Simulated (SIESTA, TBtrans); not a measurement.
# Green-function transport: 5 atomic layers of GaAs(001), As-terminated, between Au(100) leads (relaxed at zero bias, lead layers held), part 3 of 3

A study of how the conductance of 5 atomic layers of GaAs(001), As-terminated, between Au(100) leads (relaxed at zero bias, lead layers held) changes with the level of theory. The current runs along the third cell vector; the first and last atoms are layers of the leads.

SIESTA 5.4.2 and TBtrans 5.4.2; PBE, numerical atomic orbitals (DZP), PseudoDojo norm-conserving files converted to PSML; other levels are named step by step (the session's first sound run).

So far. Step 3 (Bulk run of the lead): SIESTA lists orbital radii in bohr. The longest on the lead's atoms, 6.13 bohr, is 3.24 Å, so two such orbitals overlap up to 6.49 Å; the nearest atoms of layers two apart are 10.63 Å apart. The projectors of the pseudopotentials let the Hamiltonian reach a little farther than the overlap. Step 4 (Self-consistent junction, 0 V, case PBE, DZP, periodic): This run is periodic; the leads' self-energies come in only at the next step.

## 5. Transmission at zero bias, case PBE, DZP, periodic

This step: PBE, numerical atomic orbitals (DZP), PseudoDojo norm-conserving files converted to PSML; Hamiltonian of the periodic cell between leads' self-energies (TBtrans 5.4.2).

T(E) comes from the Green function of the saved Hamiltonian with both leads attached, energy by energy.

File TBT.fdf:

```
TS.Voltage 0 eV
TBT.HS DEV.TSHS
%block TBT.k
  12 0 0 0.0
  0 12 0 0.0
  0 0 1 0.0
%endblock TBT.k
%block TBT.Contour.line
  from -1.02 eV to 1.02 eV
  delta 0.04 eV
  method mid-rule
%endblock TBT.Contour.line
TBT.T.Bulk true
TBT.DOS.Gf true
TBT.T.Eig 0
TBT.Elecs.Eta 0.0001 eV
%include DEV.fdf
```

The run is started by

```sh
$ OMP_NUM_THREADS=1 mpirun -n 4 tbtrans TBT.fdf > periodic.tbt0.out
```

The program printed:

```text
[set-up: chosen lines alone; mixer, timer, moment and ruler lines and repeats of a warning are left out throughout]
                           *  WELCOME TO TBtrans  *
reinit: Reading from file TBT.fdf
reinit: System Label: DEV
tbt: Number of transport k-points = 74
tbt: Electronic temperature (reference)             =  300.0000 K
tbt: No applied bias
tbt:           >> Electrodes <<
tbt: >> Left
tbt:   Chemical shift                               =    0.000000 eV
tbt:   Electronic temperature                       =  300.000000 K
tbt:   Electrode self-energy imaginary Eta          =  0.1000E-03 eV
tbt: >> Right
tbt:   Chemical shift                               =    0.000000 eV
tbt:   Electronic temperature                       =  300.000000 K
tbt:   Electrode self-energy imaginary Eta          =  0.1000E-03 eV
ts:              >> TBtrans contour <<
 Left principal cell is perfect!
 Right principal cell is perfect!
Region (15): [A]-device
  [ 9 -- 23 ]
  [ 1 -- 8 ]
  [ 9 -- 14 ]
  [ 24 -- 31 ]
  [ 17 -- 23 ]
Region (3): [TRI] device region
tbt: [memory] sum of electrode and sparse: 9.970 MB
tbt: Estimated file size of DEV.TBT.nc: 8.460 MB
[...]
Currents (ensure entire Fermi function window):
Left -> Right, V [V] / I [A]:  0.00000     V /  0.00000     A
Left -> Right, V [V] / P [W]:  0.00000     V /  0.00000     W
```

Elapsed: 6 min, on 4 MPI ranks of Arm Neoverse V2, shared host; peak memory 0.22 GiB.

Numbers from this step:

```
transmission at the Fermi level : 0.5232
open channels of the lead       : 1.923
conductance                     : 0.5246 G₀
conductance per area            : 2.34e14 S/m²
```

One spin. Transmission against energy, zero at the Fermi level:

```tsv
energy (eV)	transmission
-1.000	0.445
-0.920	0.459
-0.840	0.513
-0.800	0.497
-0.720	0.499
-0.600	0.470
-0.520	0.430
-0.440	0.410
-0.320	0.440
-0.240	0.477
-0.160	0.512
-0.040	0.523
0.000	0.523
0.040	0.529
0.160	0.510
0.240	0.519
0.320	0.530
0.440	0.547
0.520	0.541
0.600	0.550
0.720	0.565
0.800	0.580
0.920	0.612
1.000	0.617
```

At the mean Fermi level; k in fractions of b1, b2. Transmission by k, the first 40 of 74 rows:

```tsv
k1	k2	weight	t
-0.4167	0	0.01389	1.362
-0.3333	0	0.01389	1.184
-0.25	0	0.01389	1.121
-0.1667	0	0.01389	1.124
-0.08333	0	0.01389	0.9606
0	0	0.006944	0.9902
0.5	0	0.006944	1.532
-0.4167	0.08333	0.01389	0.7961
-0.3333	0.08333	0.01389	0.6849
-0.25	0.08333	0.01389	0.7176
-0.1667	0.08333	0.01389	0.3612
-0.08333	0.08333	0.01389	0.9035
0	0.08333	0.01389	0.9528
0.08333	0.08333	0.01389	0.9035
0.1667	0.08333	0.01389	0.3612
0.25	0.08333	0.01389	0.7176
0.3333	0.08333	0.01389	0.6849
0.4167	0.08333	0.01389	0.7961
0.5	0.08333	0.01389	0.8731
-0.4167	0.1667	0.01389	0.7755
-0.3333	0.1667	0.01389	0.532
-0.25	0.1667	0.01389	0.4474
-0.1667	0.1667	0.01389	0.3361
-0.08333	0.1667	0.01389	0.3284
0	0.1667	0.01389	1.109
0.08333	0.1667	0.01389	0.3284
0.1667	0.1667	0.01389	0.3361
0.25	0.1667	0.01389	0.4474
0.3333	0.1667	0.01389	0.532
0.4167	0.1667	0.01389	0.7755
0.5	0.1667	0.01389	0.873
-0.4167	0.25	0.01389	0.02256
-0.3333	0.25	0.01389	0.01875
-0.25	0.25	0.01389	4.21e-4
-0.1667	0.25	0.01389	0.4226
-0.08333	0.25	0.01389	0.7055
0	0.25	0.01389	1.147
0.08333	0.25	0.01389	0.7055
0.1667	0.25	0.01389	0.4226
0.25	0.25	0.01389	4.21e-4
```

Mulliken DOS an atom, one spin over height of the atomic layer and energy from the Fermi level.

Ten even steps from '0' (0.084 states/eV) to '9' (0.310 states/eV), each cell a mean:
```
2121112122
2121112122
2111011112
2120002112
2120002112
2120002112
2251115222
4592129433
3461116322
1361116311
2350105212
2350105323
2350005322
2350005332
2360106322
2360106322
2240004222
1240104211
1240004211
3460106422
3460106422
3450105433
```
Columns: height of the atomic layer (Å) from 9.32 to 24.5 (not evenly spaced); rows upwards: energy from the Fermi level (eV) from -1 to 1.

One spin. Open channels of the lead against energy, zero at the Fermi level:

```tsv
energy (eV)	open channels of the lead
-1.000	1.62
-0.920	1.62
-0.800	1.62
-0.720	1.67
-0.600	1.70
-0.520	1.76
-0.440	1.78
-0.320	1.76
-0.240	1.81
-0.160	1.81
-0.040	1.92
0.000	1.92
0.040	1.92
0.160	1.92
0.240	1.92
0.320	1.98
0.440	1.98
0.520	1.92
0.600	1.98
0.720	2.01
0.800	2.06
0.920	2.06
1.000	2.15
```

One spin; device region. The density of states, device by energy, zero at the Fermi level; read off at these points:

```tsv
energy (eV)	density of states, device (states/eV)
-1.000	2.53
-0.920	2.25
-0.840	2.89
-0.800	2.38
-0.720	2.02
-0.600	2.01
-0.520	2.02
-0.440	2.24
-0.360	2.39
-0.320	2.24
-0.280	2.36
-0.240	2.26
-0.160	2.15
-0.040	2.23
0.000	2.26
0.040	2.15
0.160	2.31
0.240	2.13
0.280	3.24
0.320	2.79
0.440	2.02
0.520	1.86
0.600	1.84
0.720	1.81
0.800	1.84
0.920	1.90
1.000	1.92
```

The conductance is 0.525 G0. By hand: With G0 = 2e²/h = 77.48 µS, G = 0.525 × 77.48 µS = 40.6 µS, a resistance of 24.6 kΩ a cell. Per area that is a resistance of 0.00428 Ω µm², or 3.11 fΩ m² once the contact resistance of the lead's 1.916 channels (thermal mean) is taken off.

## 6. The junction at zero bias, case basis SZP

This step: PBE, numerical atomic orbitals (SZP), PseudoDojo norm-conserving files converted to PSML; periodic run of the junction (SIESTA 5.4.2).

Changed here: basis SZP. A smaller basis is cheaper as a rule and a larger one more complete; the conductance shows what that is worth. The electrode was run again at this level first.

File DEV.fdf:

```
SystemLabel DEV
NumberOfAtoms 31
NumberOfSpecies 3
%block ChemicalSpeciesLabel
  1 79 Au
  2 33 As
  3 31 Ga
%endblock ChemicalSpeciesLabel
LatticeConstant 1.0 Ang
%block LatticeVectors
  4.170000 0.000000 0.000000
  0.000000 4.170000 0.000000
  0.000000 0.000000 33.843498
%endblock LatticeVectors
AtomicCoordinatesFormat Ang
%block AtomicCoordinatesAndAtomicSpecies
  0.000000 0.000000 1.042500 1
  2.085000 2.085000 1.042500 1
  2.085000 0.000000 3.127500 1
  0.000000 2.085000 3.127500 1
  0.000000 0.000000 5.212500 1
  2.085000 2.085000 5.212500 1
  2.085000 0.000000 7.297500 1
  0.000000 2.085000 7.297500 1
  0.000000 -0.000000 9.326608 1
  2.085000 2.085000 9.318422 1
  2.085000 0.000000 11.233448 1
  -0.000000 2.085000 11.528493 1
  -0.000000 0.000000 13.131986 2
  2.085000 -0.000000 14.526951 3
  2.085000 2.085000 15.884419 2
  0.000000 2.085000 17.236448 3
  0.000000 -0.000000 18.624215 2
  2.085000 -0.000000 20.227035 1
  0.000000 2.085000 20.523645 1
  -0.000000 0.000000 22.452719 1
  2.085000 2.085000 22.467925 1
  2.085000 0.000000 24.504278 1
  0.000000 2.085000 24.506622 1
  0.000000 0.000000 26.545998 1
  2.085000 2.085000 26.545998 1
  2.085000 0.000000 28.630998 1
  0.000000 2.085000 28.630998 1
  0.000000 0.000000 30.715998 1
  2.085000 2.085000 30.715998 1
  2.085000 0.000000 32.800998 1
  0.000000 2.085000 32.800998 1
%endblock AtomicCoordinatesAndAtomicSpecies
XC.Functional GGA
XC.Authors PBE
PAO.BasisSize SZP
PAO.EnergyShift 0.01 Ry
PAO.SplitNorm 0.15
Mesh.Cutoff 300 Ry
ElectronicTemperature 300 K
Spin non-polarized
MaxSCFIterations 200
SCF.MustConverge true
SCF.DM.Tolerance 0.0001
SCF.H.Tolerance 0.001 eV
SCF.Mixer.Method Pulay
SCF.Mixer.Weight 0.05
SCF.Mixer.History 10
WriteMullikenPop 1
%block kgrid.MonkhorstPack
  6 0 0 0.0
  0 6 0 0.0
  0 0 2 0.0
%endblock kgrid.MonkhorstPack
%block TS.Elecs
  Left
  Right
%endblock TS.Elecs
%block TS.Elec.Left
  HS ELEC.TSHS
  DM-init bulk
  chemical-potential Left
  semi-inf-direction -A3
  electrode-position 1
  bulk true
  Eta 0.0001 eV
  Out-of-core true
  tbt.Out-of-core false
%endblock TS.Elec.Left
%block TS.Elec.Right
  HS ELEC.TSHS
  DM-init bulk
  chemical-potential Right
  semi-inf-direction +A3
  electrode-position end -1
  bulk true
  Eta 0.0001 eV
  Out-of-core true
  tbt.Out-of-core false
%endblock TS.Elec.Right
%block TS.ChemPots
  Left
  Right
%endblock TS.ChemPots
%block TS.ChemPot.Left
  mu V/2
  contour.eq
    begin
      C-Left
      T-Left
    end
%endblock TS.ChemPot.Left
%block TS.Contour.C-Left
  part circle
  from -130.0 eV + V/2 to -10 kT + V/2
  points 40
  method g-legendre
%endblock TS.Contour.C-Left
%block TS.Contour.T-Left
  part tail
  from prev to inf
  points 10
  method g-fermi
%endblock TS.Contour.T-Left
%block TS.ChemPot.Right
  mu -V/2
  contour.eq
    begin
      C-Right
      T-Right
    end
%endblock TS.ChemPot.Right
%block TS.Contour.C-Right
  part circle
  from -130.0 eV - V/2 to -10 kT - V/2
  points 40
  method g-legendre
%endblock TS.Contour.C-Right
%block TS.Contour.T-Right
  part tail
  from prev to inf
  points 10
  method g-fermi
%endblock TS.Contour.T-Right
TS.Elecs.Neglect.Principal true
TS.Contours.Eq.Pole 2.5 eV
%block TS.Contours.nEq
  neq
%endblock TS.Contours.nEq
%block TS.Contour.nEq.neq
  part line
  from -|V|/2 - 5 kT to |V|/2 + 5 kT
  delta 0.02 eV
  method mid-rule
%endblock TS.Contour.nEq.neq
Diag.ParallelOverK true
SaveElectrostaticPotential true
DM.UseSaveDM true
SolutionMethod diagon
TS.HS.Save true
```

The run is started by

```sh
$ OMP_NUM_THREADS=1 mpirun -n 4 siesta DEV.fdf > szp.scf0.out
```

The program printed:

```text
[...]
initatomlists: Number of atoms, orbitals, and projectors:     31   408   740
siesta: k-grid: Number of k-points = 46
Attempting to read DM from file... Failed...
InitMesh: MESH = 48 x 48 x 360 = 829440
[...]
iscf     Eharris(eV)        E_KS(eV)     FreeEng(eV)     dDmax    Ef(eV) dHmax(eV)
[...]
scf:   25  -117620.267843  -117620.267843  -117620.292060  0.000027 -1.945213  0.001803
   scf:   26  -117620.267844  -117620.267843  -117620.292060  0.000078 -1.945262  0.001254
   scf:   27  -117620.267844  -117620.267843  -117620.292060  0.000011 -1.945267  0.001005
   scf:   28  -117620.267844  -117620.267844  -117620.292060  0.000026 -1.945301  0.000595
[...]
SCF Convergence by DM+H criterion
max |DM_out - DM_in|         :     0.0000256589
max |H_out - H_in|      (eV) :     0.0005948437
SCF cycle converged after 28 iterations
siesta:         Total = -117620.267844
siesta:         Fermi =      -1.945301
Job completed
```

Elapsed: 2.1 min, on 4 MPI ranks; peak memory 1.1 GiB.

This step gave:

```
free energy  : -117620.2921 eV
Fermi energy : -1.945 eV
orbitals     : 408
lead step    : -0.01621 eV
```

Counted from each run's Fermi level, the end layer's on-site energies lie 0.016 eV from those of the bulk electrode, a small step on average. The largest force on an atom between the electrode layers is 0.81 eV/Å.

## 7. Transmission at zero bias, case basis SZP

This step: PBE, numerical atomic orbitals (SZP), PseudoDojo norm-conserving files converted to PSML; Hamiltonian of the periodic cell between leads' self-energies (TBtrans 5.4.2).

TBT.fdf is that of step 5.

The run is started by

```sh
$ OMP_NUM_THREADS=1 mpirun -n 4 tbtrans TBT.fdf > szp.tbt0.out
```

The program printed:

```text
[set-up: chosen lines alone; mixer, timer, moment and ruler lines and repeats of a warning are left out throughout]
                           *  WELCOME TO TBtrans  *
reinit: Reading from file TBT.fdf
reinit: System Label: DEV
tbt: Number of transport k-points = 74
tbt: Electronic temperature (reference)             =  300.0000 K
tbt: No applied bias
tbt:           >> Electrodes <<
tbt: >> Left
tbt:   Chemical shift                               =    0.000000 eV
tbt:   Electronic temperature                       =  300.000000 K
[...]
tbt:   Electronic temperature                       =  300.000000 K
tbt:   Electrode self-energy imaginary Eta          =  0.1000E-03 eV
ts:              >> TBtrans contour <<
 Left principal cell is perfect!
 Right principal cell is perfect!
Region (15): [A]-device
  [ 9 -- 23 ]
  [ 1 -- 8 ]
  [ 9 -- 14 ]
  [ 24 -- 31 ]
  [ 17 -- 23 ]
Region (3): [TRI] device region
tbt: [memory] sum of electrode and sparse: 6.134 MB
tbt: Estimated file size of DEV.TBT.nc: 5.925 MB
[...]
Currents (ensure entire Fermi function window):
Left -> Right, V [V] / I [A]:  0.00000     V /  0.00000     A
Left -> Right, V [V] / P [W]:  0.00000     V /  0.00000     W
```

Wall time 2 min (4 MPI ranks); peak memory 0.19 GiB.

Numbers from this step:

| Item | Value |
| --- | --- |
| transmission at the Fermi level | 0.4962 |
| open channels of the lead | 1.868 |
| conductance | 0.4960 G₀ |
| conductance per area | 2.21e14 S/m² |

One spin. Transmission against energy, zero at the Fermi level:

energy (eV), transmission and a bar from the least value:
```
   -1.000      0.440 #######
   -0.960      0.443 ########
   -0.880      0.491 ################
   -0.840      0.481 ##############
   -0.800      0.506 ##################
   -0.720      0.488 ###############
   -0.680      0.480 ##############
   -0.640      0.463 ###########
   -0.560      0.421 ####
   -0.520      0.406 ##
   -0.440      0.395 
   -0.400      0.401 #
   -0.360      0.412 ###
   -0.280      0.442 ########
   -0.240      0.465 ###########
   -0.200      0.485 ###############
   -0.120      0.509 ###################
   -0.080      0.503 ##################
   -0.040      0.495 ################
    0.000      0.496 #################
    0.040      0.497 #################
    0.080      0.489 ###############
    0.120      0.477 #############
    0.200      0.492 ################
    0.240      0.484 ###############
    0.280      0.476 #############
    0.360      0.515 ####################
    0.400      0.525 #####################
    0.440      0.529 ######################
    0.520      0.519 ####################
    0.560      0.520 ####################
    0.640      0.525 #####################
    0.680      0.529 ######################
    0.720      0.533 #######################
    0.800      0.542 ########################
    0.840      0.548 #########################
    0.880      0.556 ##########################
    0.960      0.573 #############################
    1.000      0.578 ##############################
```

The conductance is 0.496 G0, 5.4 % under that of the case PBE, DZP, periodic. Per area that is a resistance of 0.00452 Ω µm², or 3.33 fΩ m² once the contact resistance of the lead's 1.885 channels (thermal mean) is taken off.

## 8. Levels compared

This step: transmission of one junction over levels of basis, functional and code, with cost (SIESTA post-processed).

The levels are set side by side. They share one geometry, unless a row names other leads, so they differ by the settings that each row names.

Times from shared hosts. Ladder, by row:

```tsv
level	program	T at E_F, sum over listed spins	conductance (G0)	r.m.s. of T(E) from the first row	core-minutes, all zero-bias steps
PBE, DZP, periodic	TBtrans	0.5232	0.5246	0	46.29
basis SZP	TBtrans	0.4962	0.496	0.02702	17.07
```

1e-10 stands for smaller values and for energies where a level's lead has no channel. Table of transmission by energy, zero at the Fermi level:

```tsv
energy (eV)	PBE, DZP, periodic	basis SZP
-1.000	0.445	0.440
-0.960	0.456	0.443
-0.880	0.467	0.491
-0.840	0.513	0.481
-0.800	0.497	0.506
-0.720	0.499	0.488
-0.680	0.493	0.480
-0.640	0.485	0.463
-0.560	0.448	0.421
-0.520	0.430	0.406
-0.440	0.410	0.395
-0.400	0.418	0.401
-0.360	0.428	0.412
-0.280	0.457	0.442
-0.240	0.477	0.465
-0.200	0.497	0.485
-0.120	0.522	0.509
-0.080	0.528	0.503
-0.040	0.523	0.495
0.000	0.523	0.496
0.040	0.529	0.497
0.080	0.525	0.489
0.120	0.514	0.477
0.200	0.525	0.492
0.240	0.519	0.484
0.280	0.511	0.476
0.360	0.537	0.515
0.400	0.546	0.525
0.440	0.547	0.529
0.520	0.541	0.519
0.560	0.545	0.520
0.640	0.554	0.525
0.680	0.559	0.529
0.720	0.565	0.533
0.800	0.580	0.542
0.840	0.589	0.548
0.880	0.600	0.556
0.960	0.621	0.573
1.000	0.617	0.578
```

## 9. Summary of results

| Property | Result |
| --- | --- |
| conductance, PBE, DZP, periodic | 0.525 G₀ |
| conductance, basis SZP | 0.496 G₀ |
| largest force component left on a free atom in the relaxation shown, at its settings | 0.0817 eV/Å |

**Reading.** The conductance is 0.525 G0 by PBE, DZP, periodic and spans 0.496 (basis SZP) to 0.525 G0 (PBE, DZP, periodic) over the 2 levels of the ladder counted here; side tests aren't counted. So the choice hardly matters here. In the case PBE, DZP, periodic the junction passes 27 % of what the lead's channels allow. Among rungs that give a conductance the cost spans 17 to 46 core-minutes on shared hosts, where costs within about 30 % count as alike and the number of cycles enters too; among the ladder's rungs the cheapest within 10 % of the conductance by PBE, DZP, periodic is basis SZP, a match at the Fermi level that need not hold over the whole curve. The transverse mesh and the energy step were not refined, so the conductance is not shown to be converged. The film is strained to the lead's lattice, with one termination and registry. Spin-orbit coupling is left out. Of the session's 8 records, 1 is not shown: repeated electrode runs and relaxations, cycles of the same form as earlier ones, some side tests of settings, or summaries that rest on unsound runs.

[Logs are printed without paths, hosts, clocks, repeated set-up lines and the standing remarks that a program may print on its own settings, such as how far it seeks lower states.]

[Hosts, paths, dates, database ids (printed as entryN), source tags and the programs' standing remarks are cut or masked in the printed files.]

[The hand estimate by Mott's formula is printed only where it lies within 25 % of the full integral.]
